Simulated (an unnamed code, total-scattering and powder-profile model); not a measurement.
**What does this PDF say?**

The sample is crystalline NaN2. G(r) = 4πr[ρ(r) − ρ₀] is calculated in real space: each pair gives a Gaussian of variance (Ui + Uj)(1 − δ₂/r² + Qbroad²r²) and weight bi bj/⟨b⟩², damped by exp(−(Qdamp r)²/2) and cut at Qmax. Settings: X-ray weights (bi = Z), Uiso Na 0.0161, N 0.0154 Å², Qmax 22 Å⁻¹, Qdamp 0.02 Å⁻¹, Qbroad 0.01 Å⁻¹, δ₂ 2 Å², r up to 10.0 Å.

r (Å), G (Å⁻²) and a bar:
```
     0.90      -1.13 #########
     1.00      -1.26 ########
     1.20      -1.51 ########
     1.30      -1.63 #######
     1.40      -1.71 #######
     1.60      -1.30 ########
     1.70       0.07 ############
     1.80       0.61 ##############
     2.00      -2.15 ######
     2.10      -2.50 #####
     2.20      -2.16 ######
     2.40       2.56 ####################
     2.50       5.70 #############################
     2.60       5.66 #############################
     2.70       2.58 ####################
     2.90      -0.52 ###########
     3.00       0.77 ###############
     3.10       1.28 ################
     3.30      -1.61 #######
     3.40      -2.50 #####
     3.50      -2.32 #####
     3.70      -1.48 ########
     3.80      -0.55 ###########
     3.90       1.04 ###############
     4.10       1.10 ################
     4.20      -1.32 ########
     4.30      -3.48 ##
     4.50      -3.29 ##
     4.60      -0.90 ##########
     4.70       2.03 ##################
     4.90       5.54 #############################
     5.00       5.94 ##############################
     5.10       5.00 ###########################
     5.30      -0.14 ############
     5.40      -2.30 #####
     5.50      -3.40 ##
     5.60      -3.40 ##
     5.80      -2.07 ######
     5.90      -2.05 ######
     6.00      -2.40 #####
     6.20      -2.12 ######
     6.30      -0.48 ###########
     6.40       2.08 ##################
     6.60       4.30 #########################
     6.70       2.12 ###################
     6.80      -0.98 #########
     7.00      -1.67 #######
     7.10       1.56 #################
     7.20       4.42 #########################
     7.40       1.93 ##################
     7.50      -1.69 #######
     7.60      -4.10 
     7.80      -1.82 #######
     7.90       1.05 ###############
     8.00       2.50 ####################
     8.20      -0.15 ############
     8.30      -1.69 #######
     8.40      -2.38 #####
     8.50      -2.78 ####
     8.70      -2.74 ####
     8.80      -0.72 ##########
     8.90       2.18 ###################
     9.10       3.14 ######################
     9.20       1.30 ################
     9.30       0.46 ##############
     9.50       2.98 #####################
     9.60       3.31 ######################
     9.70       1.90 ##################
     9.90      -0.97 #########
    10.00      -0.96 #########
```

Q: Which pairs make the first peaks, at what distances and how many?

| maximum (Å) | G (Å⁻²) | heaviest pairs near it |
| --- | --- | --- |
| 1.78 | 0.7 | N–N 1.783 Å, 3 per N on average |
| 2.55 | 6.2 | Na–N 2.552 Å, 12 per Na on average |
| 3.08 | 1.3 | Na–Na 3.089 Å, 6 per Na on average; N–N 3.089 Å, 6 per N on average |
| 4.01 | 2.0 | Na–N 4.006 Å, 12 per Na on average; N–N 4.063 Å, 6 per N on average |

Weights bi bj/⟨b⟩² an atom pair: Na–Na 1.74, Na–N 1.11, N–N 0.71.

Below the shortest distance G follows −4πρ₀r with ρ₀ = 0.0995 Å⁻³, a slope of -1.250 Å⁻³. The cut at Qmax adds ripples of period 2π/Qmax = 0.29 Å.

The structure:

Space group P6/mmm (no. 191), a = 3.0887 Å, c = 3.6507 Å.

| site | atom | x | y | z |
| --- | --- | --- | --- | --- |
| 1a | Na | 0 | 0 | 0 |
| 2d | N | 2/3 | 1/3 | 1/2 |

A made-up structure: cell and coordinates come from a r2SCAN relaxation of a made-up starting structure.

Measured cost: 7.7 s on 4 threads of Arm Neoverse V2, shared host (unnamed code, cell relaxation, r2SCAN, NaN2, 3 atoms, k-mesh 9×9×7, cutoff 500 eV).

[Logs are printed without paths, hosts, clocks, repeated set-up lines and the standing remarks that a program may print on its own settings, such as how far it seeks lower states.]

[A formula made up here can match a known compound.]
